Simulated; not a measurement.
# Calculated records

### Cr in Ni(111), 2x2: scattering by a point defect

The cell holds 44 atoms: 43 Ni and 1 Cr. Its edges and angles: a = 4.984 Å, b = 4.984 Å, c = 22.427 Å, α = 86.8°, β = 93.2°, γ = 120.0°. It derives from Ni. Regions: lead, 24 atoms (24 Ni); scattering region, 20 atoms (19 Ni and 1 Cr). The structure is stacked along c, and the current runs across the ab planes.

| Quantity | Value |
| --- | --- |
| method | plane-wave DFT, PBE, PAW files, collinear spin; relaxation with the lead's layers held; PAW set soft_1 (and 2 further levels or steps) |
| program | unnamed code |
| settings of one run | cutoff 420 eV, 5×5×1 k-mesh, Fermi-Dirac occupations, smearing width 0.1 eV, face Ni(111), defect Cr, site substitutional, lateral cell 2x2, PAW set soft 1, starting moments on Cr and Ni, summing to 45.5 μB |
| cost | 3 runs, 48 min in all on 4 threads of Arm Neoverse V1, shared host (the runs of this entry) |
| notes | The run is spin-polarised, with a total moment of 28.63 μB a cell (absolute 32.14). Cr was started parallel to the host; early transition metals often align against it, and that start wasn’t tried. One magnetic start was tried, and the two spins conduct in parallel without mixing. |
| share of channels that pass, rigid | 0.589 |
| area resistance, rigid | 0.401 fΩ m² |
| resistivity per at.% from the area resistance, times 3/4, rigid | 5.91 µΩ cm |
| share of channels that pass, relaxed | 0.574 |
| area resistance, relaxed | 0.417 fΩ m² |
| resistivity per at.% from the area resistance, times 3/4, relaxed | 6.16 µΩ cm |

The plane of defects adds 0.42 fΩ m². Scaled to one atomic per cent that is 8.2 µΩ cm as it stands and 6.2 with the factor 3/4 for isotropic scattering on a spherical Fermi surface; with the reflection in place of the resistance taken as linear in the density it would be 3.5. These are rough estimates of the dilute value, not bounds. One Cr in each 2x2 cell reflects 43 % of the lead's channels.

[Hosts, paths, dates, database ids (printed as entryN), source tags and the programs' standing remarks are cut or masked in the printed files.]
